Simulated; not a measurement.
# The honeycomb AlN bilayer (AB) under a gate

How does the honeycomb AlN bilayer (AB) take up charge from its gate?

Main program and level: unnamed code; plane-wave DFT, PBE-D3(BJ), built-in PAW.

## (1) Set-up

The cell holds 4 atoms: 2 N and 2 Al. Its edges and angles: a = 3.130 Å, b = 3.130 Å, c = 37.400 Å, α = 90.0°, β = 90.0°, γ = 120.0°. Regions: layer 1: honeycomb AlN, 2 atoms (1 N and 1 Al); layer 2: honeycomb AlN, 2 atoms (1 N and 1 Al). Vacuum lies along c.

## (2) Relaxing the slab

The starting cell is a guess, so the in-plane lattice and the atoms are relaxed first, with the slab cut off from its images along the normal.

File input.yaml:

```yaml
crystal:
  lattice:
    - [3.13, 0.0, 0.0]
    - [-1.565, 2.7106595138, 0.0]
    - [0.0, 0.0, 37.3999999994]
  atoms:
    - { symbol: "N", position: [0.6666666667, 0.3333333333, 0.4572192513] }
    - { symbol: Al, position: [0.3333333333, 0.6666666667, 0.4572192513] }
    - { symbol: "N", position: [0.0, 0.0, 0.5427807487] }
    - { symbol: Al, position: [0.6666666667, 0.3333333333, 0.5427807487] }
  periodic: [true, true, false]
kpoints:
  mp_grid: { grid: [12, 12, 1] }
hamiltonian:
  xc: pbe
  dispersion: d3bj
scf:
  occupations: { method: fermi_dirac, width: 0.05 }
  convergence: { dr2_threshold: 1.0e-09 }
relax:
  f_tol: 0.004
  max_steps: 90
  cell: {}
output:
  write_potential: true
  write_density: true
  volumetric_format: npy
```

Launch:

```sh
$ dft run input.yaml --threads 4 --pin off --max-ram 8192MiB --backend cpu --events-out ev --progress --plain --runs-dir out
```

Numbers of over 12 decimals in the logs are rounded to 6 here.

The program printed:

```text
Warning: relax.cell: scf.convergence.dr2_threshold = 1e-9 eV is looser than the 2.29568411292e-10 eV advised for a relaxation that steers and ends on the stress (1e-10 eV for each atom of the cell: 4, times the square of relax.cell.stress_2d_tol = 0.05 N/m over 13.2 Å (the atoms' height at the walk's start and 5 Å past either face), 3.788e-2 GPa, over a crystal's default 0.05). What an SCF threshold leaves in a stress goes as its square root, and in the free energy as the threshold itself, and one threshold admits the most on a small cell: [figures from the program's tests cut] Set scf.convergence.dr2_threshold to 2.29568411292e-10 eV or tighter. [rest of the remark cut]
Engine: dft, aarch64-unknown-linux-gnu
Pseudopotentials: kind: paw
Pseudopotential: N, paw, valence charge 5, recommended cutoff 420 eV (normal), N.paw
Pseudopotential: Al, paw, valence charge 3, recommended cutoff 420 eV (normal), Al.paw
Functional definition: PBE
  parameter kappa = 0.804
  parameter beta = 0.066725
  exchange = pbe_x(kappa = kappa, mu = beta*pi^2/3)
  correlation = pbe_c(beta = beta)
Crystal: 4 atoms, lattice volume = 317.315 Å³
Basis set: ecut = 420 eV, 6125 PW (Γ), exchange–correlation on 48×48×500 points (8 copies of the dense FFT grid, shifted against one another)
Bands: 12, of which v1, the nominal top of the filled ones, is band 8 counted from 1 (7 counted from 0)
Symmetry: 6 space group operations
Space group: P3m1 (ITA 156), of the structure as read, at distance tolerance 6.8e-5 Å
k-points: 19 of 144 (time reversal used)
Non-local potential: N, projectors of the file, l = 0: 2, l = 1: 2, l = 2: 1
Non-local potential: Al, projectors of the file, l = 0: 2, l = 1: 2, l = 2: 1
PAW form: soft (Blöchl's): semilocal exchange-correlation on the pseudo side does not see the compensation charge
PAW one-centre angular grid: N, 110 points (default); XC on 64 Gauss nodes
PAW one-centre angular grid: Al, 110 points (default); XC on 64 Gauss nodes
Initial density: superposition of atomic densities (neutral atoms: chi_scale 0, normalization atom), corrected by the library's trained network
Initial wavefunctions: pseudopotential atomic-orbital guess
Functional: x = pbe(κ = 0.804, μ = 0.219515), c = pbe(β = 0.066725)
SCF iter   1: F=—  HF=-1847.130409 eV  |F-HF|=—  |Δ(HF+E_count)|=         —  Δρ=1.01e-3  dr2=1.73e-2  ethr=1.77e-3  ⟨swp⟩=10.9  Hψ=2353  notcnv=0
preconditioner: auto → Resta (q_TF=auto, 1.658 Å⁻¹)  ε∞=1.6  [insulator: Δε(μ)=2.635 eV  Ē_g=10.658 eV  σ=0.050 eV  W_gap=1.00  n_scr=18 (ndim 8)  ℏωp=8.3 eV  f_vac=0.783  D(μ)=0.00/eV (n_scr^D=0)  ε∞_Penn≈1.6  vacuum switching on, ρ_ref=8.2e-3 e/Å³]
SCF iter   2: F=—  HF=-1847.128405 eV  |F-HF|=—  |Δ(HF+E_count)|=   2.00e-3  Δρ=6.62e-4  dr2=2.34e-3  ethr=1.08e-4  ⟨swp⟩=3.7  Hψ=610  notcnv=0
SCF iter   3: F=—  HF=-1847.128427 eV  |F-HF|=—  |Δ(HF+E_count)|=   2.20e-5  Δρ=3.07e-4  dr2=2.74e-4  ethr=1.46e-5  ⟨swp⟩=3.3  Hψ=450  notcnv=0  defer=1
SCF iter   4: F=—  HF=-1847.128696 eV  |F-HF|=—  |Δ(HF+E_count)|=   2.69e-4  Δρ=1.51e-4  dr2=8.22e-5  ethr=1.71e-6  ⟨swp⟩=2.9  Hψ=474  notcnv=0
SCF iter   5: F=—  HF=-1847.128534 eV  |F-HF|=—  |Δ(HF+E_count)|=   1.62e-4  Δρ=2.65e-5  dr2=2.26e-6  ethr=5.14e-7  ⟨swp⟩=3.1  Hψ=459  notcnv=0
SCF iter   6: F=—  HF=-1847.128528 eV  |F-HF|=—  |Δ(HF+E_count)|=   6.15e-6  Δρ=1.10e-5  dr2=2.67e-7  ethr=1.41e-8  ⟨swp⟩=3.2  Hψ=495  notcnv=0
SCF iter   7: F=—  HF=-1847.128493 eV  |F-HF|=—  |Δ(HF+E_count)|=   3.50e-5  Δρ=3.30e-6  dr2=2.21e-8  ethr=1.67e-9  ⟨swp⟩=2.8  Hψ=424  notcnv=0
SCF iter   8: F=—  HF=-1847.128493 eV  |F-HF|=—  |Δ(HF+E_count)|=   8.26e-8  Δρ=5.72e-7  dr2=1.10e-9  ethr=1.38e-10  ⟨swp⟩=2.8  Hψ=445  notcnv=0
SCF iter   9: F=-1847.128493 eV  HF=-1847.128493 eV  |F-HF|=2.68e-11  |Δ(HF+E_count)|=   3.88e-9  Δρ=3.25e-7  dr2=3.50e-10  ethr=6.25e-12  ⟨swp⟩=10.2  Hψ=1579  notcnv=0
SCF 1 converged in 9 iterations: F = -1847.128493 eV  dr2 = 3.50e-10
  greatest PAW one-centre occupation: 0.791 electrons in one spin orbital (limit 2), on the N atom at site 0 (counted from 0), in its partial waves of l = 0
relax step   1: F+E_penalty+E_count = -1847.12849320 eV  Δ(F+E_penalty+E_count) = +0.000e0 eV  max|allowed force component| = 3.249e-1 eV/Å  Δτ_max = 0.0000 Å  P = -0.718 N/m  Ω = 317.315 Å³  fix = [c, alpha, beta]  reactions: c -0.000 N/m  (9 SCF iters, accepted)
Crystal: 4 atoms, lattice volume = 316.821 Å³
Initial density: handed on by an earlier stage of this run
Initial wavefunctions: those handed on with the density
SCF iter   1: F=—  HF=-1847.306706 eV  |F-HF|=—  |Δ(HF+E_count)|=         —  Δρ=8.90e-3  dr2=5.06e-1  ethr=3.10e-3  ⟨swp⟩=11.8  Hψ=2168  notcnv=0
preconditioner: auto → Resta (q_TF=auto, 1.659 Å⁻¹)  ε∞=1.6  [insulator: Δε(μ)=2.791 eV  Ē_g=11.005 eV  σ=0.050 eV  W_gap=1.00  n_scr=18 (ndim 8)  ℏωp=8.3 eV  f_vac=0.809  D(μ)=0.00/eV (n_scr^D=0)  ε∞_Penn≈1.6  vacuum switching on, ρ_ref=8.8e-3 e/Å³]
SCF iter   2: F=—  HF=-1847.189200 eV  |F-HF|=—  |Δ(HF+E_count)|=   1.18e-1  Δρ=2.96e-3  dr2=4.84e-2  ethr=3.10e-3  ⟨swp⟩=3.6  Hψ=636  notcnv=0
SCF iter   3: F=—  HF=-1847.187897 eV  |F-HF|=—  |Δ(HF+E_count)|=   1.30e-3  Δρ=1.83e-3  dr2=1.11e-2  ethr=3.03e-4  ⟨swp⟩=4.5  Hψ=677  notcnv=0
SCF iter   4: F=—  HF=-1847.191915 eV  |F-HF|=—  |Δ(HF+E_count)|=   4.02e-3  Δρ=1.29e-3  dr2=1.15e-2  ethr=6.95e-5  ⟨swp⟩=4.1  Hψ=612  notcnv=0
SCF iter   5: F=—  HF=-1847.190514 eV  |F-HF|=—  |Δ(HF+E_count)|=   1.40e-3  Δρ=2.59e-4  dr2=1.95e-4  ethr=6.95e-5  ⟨swp⟩=2.9  Hψ=465  notcnv=0
SCF iter   6: F=—  HF=-1847.190617 eV  |F-HF|=—  |Δ(HF+E_count)|=   1.03e-4  Δρ=7.05e-5  dr2=1.84e-5  ethr=1.22e-6  ⟨swp⟩=3.0  Hψ=462  notcnv=0
SCF iter   7: F=—  HF=-1847.190333 eV  |F-HF|=—  |Δ(HF+E_count)|=   2.84e-4  Δρ=1.97e-5  dr2=7.19e-7  ethr=1.15e-7  ⟨swp⟩=3.2  Hψ=450  notcnv=0
SCF iter   8: F=—  HF=-1847.190295 eV  |F-HF|=—  |Δ(HF+E_count)|=   3.80e-5  Δρ=4.15e-6  dr2=6.01e-8  ethr=4.49e-9  ⟨swp⟩=2.7  Hψ=421  notcnv=0
SCF iter   9: F=—  HF=-1847.190295 eV  |F-HF|=—  |Δ(HF+E_count)|=   2.19e-8  Δρ=1.29e-6  dr2=6.39e-9  ethr=3.76e-10  ⟨swp⟩=2.7  Hψ=436  notcnv=0
SCF iter  10: F=—  HF=-1847.190295 eV  |F-HF|=—  |Δ(HF+E_count)|=   2.71e-9  Δρ=8.96e-7  dr2=2.29e-9  ethr=6.25e-12  ⟨swp⟩=11.3  Hψ=1758  notcnv=0
SCF iter  11: F=-1847.190295 eV  HF=-1847.190295 eV  |F-HF|=8.19e-12  |Δ(HF+E_count)|=   1.19e-9  Δρ=2.79e-7  dr2=2.24e-10  ethr=6.25e-12  ⟨swp⟩=9.0  Hψ=1400  notcnv=0
SCF 2 converged in 11 iterations: F = -1847.190295 eV  dr2 = 2.24e-10
  greatest PAW one-centre occupation: 0.792 electrons in one spin orbital (limit 2), on the N atom at site 0 (counted from 0), in its partial waves of l = 0
[...]
SCF iter   9: F=—  HF=-1847.186427 eV  |F-HF|=—  |Δ(HF+E_count)|=   2.72e-8  Δρ=2.26e-6  dr2=2.25e-8  ethr=2.18e-9  ⟨swp⟩=2.9  Hψ=428  notcnv=0
SCF iter  10: F=-1847.186427 eV  HF=-1847.186427 eV  |F-HF|=1.46e-10  |Δ(HF+E_count)|=   6.46e-9  Δρ=3.12e-7  dr2=1.91e-10  ethr=6.25e-12  ⟨swp⟩=10.1  Hψ=2029  notcnv=0
SCF 3 converged in 10 iterations: F = -1847.186427 eV  dr2 = 1.91e-10
relax step   3: F+E_penalty+E_count = -1847.18642725 eV  Δ(F+E_penalty+E_count) = +3.868e-3 eV  max|allowed force component| = 2.852e-1 eV/Å  Δτ_max = 0.1944 Å  P = +0.675 N/m  Ω = 318.290 Å³  energy of the carried Pulay correction = -3.890e-4 eV  fix = [c, alpha, beta]  (10 SCF iters, rejected (line search))
[...]
relax step   4: F+E_penalty+E_count = -1847.20368510 eV  Δ(F+E_penalty+E_count) = -1.339e-2 eV  max|allowed force component| = 4.126e-2 eV/Å  Δτ_max = 0.0762 Å  P = +0.164 N/m  Ω = 317.498 Å³  energy of the carried Pulay correction = -7.320e-5 eV  fix = [c, alpha, beta]  reactions: c +0.000 N/m  (11 SCF iters, accepted)
[...]
relax step   5: F+E_penalty+E_count = -1847.20479754 eV  Δ(F+E_penalty+E_count) = -1.112e-3 eV  max|allowed force component| = 6.189e-2 eV/Å  Δτ_max = 0.0354 Å  P = -0.042 N/m  Ω = 318.148 Å³  energy of the carried Pulay correction = -3.322e-4 eV  fix = [c, alpha, beta]  reactions: c -0.000 N/m  (9 SCF iters, accepted)
[...]
relax step   6: F+E_penalty+E_count = -1847.20508065 eV  Δ(F+E_penalty+E_count) = -2.831e-4 eV  max|allowed force component| = 1.624e-2 eV/Å  Δτ_max = 0.0096 Å  P = +0.018 N/m  Ω = 318.116 Å³  energy of the carried Pulay correction = -3.197e-4 eV  fix = [c, alpha, beta]  reactions: c +0.000 N/m  (7 SCF iters, accepted)
[...]
relax step   7: F+E_penalty+E_count = -1847.20510591 eV  Δ(F+E_penalty+E_count) = -2.526e-5 eV  max|allowed force component| = 2.924e-4 eV/Å  Δτ_max = 0.0030 Å  P = -0.005 N/m  Ω = 318.125 Å³  energy of the carried Pulay correction = -3.231e-4 eV  fix = [c, alpha, beta]  reactions: c -0.000 N/m  (7 SCF iters, accepted)
Initial wavefunctions: pseudopotential atomic-orbital guess (no wavefunctions were taken with the density)
iter 1 solved again at ethr=5.94e-7 eV; its pass at ethr=3.10e-3 eV (dr2=9.50e-5 eV) is discarded
SCF iter   1: F=—  HF=-1847.205698 eV  |F-HF|=—  |Δ(HF+E_count)|=         —  Δρ=6.08e-6  dr2=1.79e-8  ethr=5.94e-7  ⟨swp⟩=5.2  Hψ=3512  notcnv=0
eigensolver tolerance schedule: the retry pair's looser diagonalisation over-reported the residual by 5307.55 of it (diagonalisation noise at an unbounded share of the residual, at the tolerance the schedule requests for it); recorded, not acted on — ethr = c·dr2/N_el stays at c = 1.0e-1
preconditioner: auto → Resta (q_TF=auto, 1.658 Å⁻¹)  ε∞=1.6  [insulator: Δε(μ)=2.648 eV  Ē_g=10.927 eV  σ=0.050 eV  W_gap=1.00  n_scr=18 (ndim 8)  ℏωp=8.3 eV  f_vac=0.802  D(μ)=0.00/eV (n_scr^D=0)  ε∞_Penn≈1.6  vacuum switching on, ρ_ref=8.7e-3 e/Å³]
SCF iter   2: F=—  HF=-1847.205414 eV  |F-HF|=—  |Δ(HF+E_count)|=   2.84e-4  Δρ=2.72e-6  dr2=6.42e-9  ethr=1.12e-10  ⟨swp⟩=4.6  Hψ=739  notcnv=0
SCF iter   3: F=—  HF=-1847.205415 eV  |F-HF|=—  |Δ(HF+E_count)|=   1.64e-6  Δρ=1.36e-6  dr2=1.06e-9  ethr=4.01e-11  ⟨swp⟩=2.2  Hψ=364  notcnv=0
iter 4 met the thresholds in force, and the SCF goes on: an eigenvalue changes by 5.14 meV, over its tolerance of 1.11 meV (output.eigenvalues, Limitations)
SCF iter   4: F=-1847.205416 eV  HF=-1847.205416 eV  |F-HF|=4.66e-8  |Δ(HF+E_count)|=   9.53e-7  Δρ=2.76e-7  dr2=4.06e-10  ethr=6.25e-12  ⟨swp⟩=18.6  Hψ=2208  notcnv=0
SCF iter   5: F=-1847.205416 eV  HF=-1847.205416 eV  |F-HF|=1.13e-9  |Δ(HF+E_count)|=   4.58e-8  Δρ=9.59e-8  dr2=4.43e-11  ethr=2.54e-12  ⟨swp⟩=8.6  Hψ=1606  notcnv=0
SCF 8 converged in 5 iterations: F = -1847.205416 eV  dr2 = 4.43e-11
relax step   8: F+E_penalty+E_count = -1847.20541628 eV  Δ(F+E_penalty+E_count) = -3.104e-4 eV  max|allowed force component| = 2.694e-4 eV/Å  Δτ_max = 0.0000 Å  P = +0.002 N/m  Ω = 318.125 Å³  fix = [c, alpha, beta]  reactions: c +0.000 N/m  stress off target by 2.30e-3 N/m on what of the cell is left free  SCF on the basis re-selected at this cell (its energy is not comparable with the rows above)  (5 SCF iters)
basis re-selected at this cell: Δ(F+E_penalty+E_count) = -3.104e-4 eV, ΔP = +0.007 N/m vs the last step (what re-selecting the basis moved, of the pressure what is left beyond the Pulay correction that the steps carried, after the strain that the cell walked since its last selection, with what the two solves' SCF thresholds leave and, on support functions, any second-order correction that the steps lacked; it is no m [...]
WARN: The output density's exchange-correlation potential varies sharply where the density is thin. Do not read a vacuum level from v_tot or v_xc, or from such a field of the output density. On a cell that repeats whose density bears no net charge and no dipole along the vacuum's axis use v_es (v_loc + v_h of the components); under efield.dipole_correction with no amplitude use v_es + v_field, which holds any externa [...]
SCF converged after 5 iterations
an eigenvalue changed by more than its tolerance at an iteration that met the thresholds in force, so the SCF went on 1 time: the last check found none over its tolerance
Free energy (F): -1847.205416 eV
Harris-Foulkes:  -1847.205416 eV  (|F-HF|=1.13e-9)
Internal energy: -1847.205416 eV  (E = F + TS)
E sigma→0 (E₀):  -1847.205416 eV
Fermi energy:    -3.935279 eV
--- Per-component energies (eV) ---
  E_band       = -166.856850
  E_kinetic    = 313.276744
  E_local      = -21480.226563  (includes V_loc(G=0)·N_el)
  E_nonlocal   = 111.830796
  E_hartree    = 10573.561221
  E_xc         = -201.136754
  E_vxc        = -212.377176  (∫ρ·V_xc dr)
  E_paw        = -1190.289871  (= ΣΔE_a)
  E_vpaw       = -46.483343  (= ΣTr[D̂ρ^β])
  E_aug_tail   = 0.000190  (compensation charges beyond the density's cutoff)
  E_ewald      = 10026.399230
  E_disp       = -0.620407  (pairwise vdW)
  E_smearing   = -0.000000  (= −TS)
  E_closure    = -0.000000  (closes the sum)
  Σ components = -1847.205416   (vs F -1847.205416, Δ=0.00e0)
--- Forces (eV/Å), atoms counted from 1 ---
  atom   1  N      0.00000000     0.00000000    -0.00026878
  atom   2  Al     0.00000000     0.00000000    -0.00001513
  atom   3  N      0.00000000     0.00000000     0.00013160
  atom   4  Al    -0.00000000    -0.00000000     0.00015491
  max |Σ_I F_I| component: 2.61e-6 eV/Å
--- 2D stress c σ (N/m, compression-positive) ---
        0.002297      -0.000000      -0.000000
       -0.000000       0.002297      -0.000000
       -0.000000      -0.000000       0.000000
  P = ½ c Tr σ = 0.0023 N/m
--- Band table (eV; the first three rows and the last of 19) ---
  k-point 0: bands = [... 4 lower, -6.7611, -6.4729, -5.9994, -5.9994, -2.6948, -0.9589 (-0.9590°), -0.3385, 0.0221]
  k-point 1: bands = [... 4 lower, -6.8217, -6.4669, -6.2156, -6.0520, -2.3989, -0.8189 (-0.8190°), -0.1958, 0.1712]
  k-point 2: bands = [... 4 lower, -7.2137, -6.9806, -6.1908, -6.0419, -1.7668 (-1.7668°), -0.4601 (-0.4601°), 0.2077, 0.5645]
  k-point 18: bands = [... 4 lower, -9.2775, -8.8102, -6.2752, -5.3501, -0.6478, 1.4563, 1.7786, 2.7740]
  ° read free of the cell's end (the report's vacuum.weakly_bound_levels)
--- Relaxed structure (7 steps of the walk, 6 accepted, 1 SCFs on fresh bases) ---
  F+E_penalty+E_count = -1847.20541628 eV   max|allowed force component| = 2.694e-4 eV/Å   (the final SCF, on the basis selected at the relaxed cell)
  cell:  # Å, volume = 318.1249 Å³
    - [3.133991, 0, 0]
    - [-1.566995, 2.714116, 0]
    - [0, 0, 37.3999999994]
  atoms:
    - { symbol: N, position: [0.666667, 0.333333, 0.463743] }
    - { symbol: Al, position: [0.333333, 0.666667, 0.464694] }
    - { symbol: N, position: [-2.838147874077418e-17, -1.850371707600889e-17, 0.536842] }
    - { symbol: Al, position: [0.666667, 0.333333, 0.534720] }
```

Wall time 18 s (4 threads of Arm Neoverse V1, shared host); peak memory 0.55 GiB; 69 s of CPU time.

The steps of the relaxation:

```csv
step,energy less that of the first step (eV),largest force component (eV/Å),volume (Å³)
1,0.0000,0.3249,317.32
2,-0.0618,0.1264,316.82
3,-0.0579,0.2852,318.29
4,-0.0752,0.0413,317.50
5,-0.0763,0.0619,318.15
6,-0.0766,0.0162,318.12
7,-0.0766,0.0003,318.12
8*,-0.0769,0.0003,318.12
```

Relaxation steps marked * repeat the geometry before them on a plane-wave basis chosen anew for their cell, so energy and pressure can jump there. Relaxation step 3 was tried and not accepted.

The run keeps the 6 symmetry operations that it works with, so distortions that break them were not tested.

```csv
cell as run,before,after,change
a (Å),3.130,3.134,+0.1 %
b (Å),3.130,3.134,+0.1 %
```

The atoms that moved most (Å, along periodic axes as changes of fractional coordinates times the final cell, across vacuum about the mean position):

```csv
atom,dx,dy,dz,length
Al4,0.000,0.000,-0.301,0.301
Al2,0.000,0.000,0.280,0.280
N1,0.000,0.000,0.244,0.244
N3,0.000,0.000,-0.222,0.222
```

The relaxed structure:

```cif
data_structure
_symmetry_space_group_name_H-M 'P 1'
_symmetry_Int_Tables_number 1
_cell_length_a 3.1340
_cell_length_b 3.1340
_cell_length_c 37.4000
_cell_angle_alpha 90.000
_cell_angle_beta 90.000
_cell_angle_gamma 120.000
_cell_volume 318.12
loop_
_atom_site_label
_atom_site_type_symbol
_atom_site_fract_x
_atom_site_fract_y
_atom_site_fract_z
_atom_site_occupancy
N1 N 0.66667 0.33333 0.46374 1
Al2 Al 0.33333 0.66667 0.46469 1
N3 N 0.00000 0.00000 0.53684 1
Al4 Al 0.66667 0.33333 0.53472 1
```

Numbers from this step:

```
gap on the k-mesh : 2.648 eV
```

The lattice constant a goes from 3.130 to 3.134 Å.

[end of part 1 of 4]

[Logs are printed without paths, hosts, clocks, repeated set-up lines and the standing remarks that a program may print on its own settings, such as how far it seeks lower states.]

[Hosts, paths, dates, database ids (printed as entryN), source tags and the programs' standing remarks are cut or masked in the printed files.]

[Maps of the electrostatic potential energy from the program leave out the sawtooth potential of an applied field or a dipole correction, so their vacuum need not be flat; planar profiles and work functions include it.]
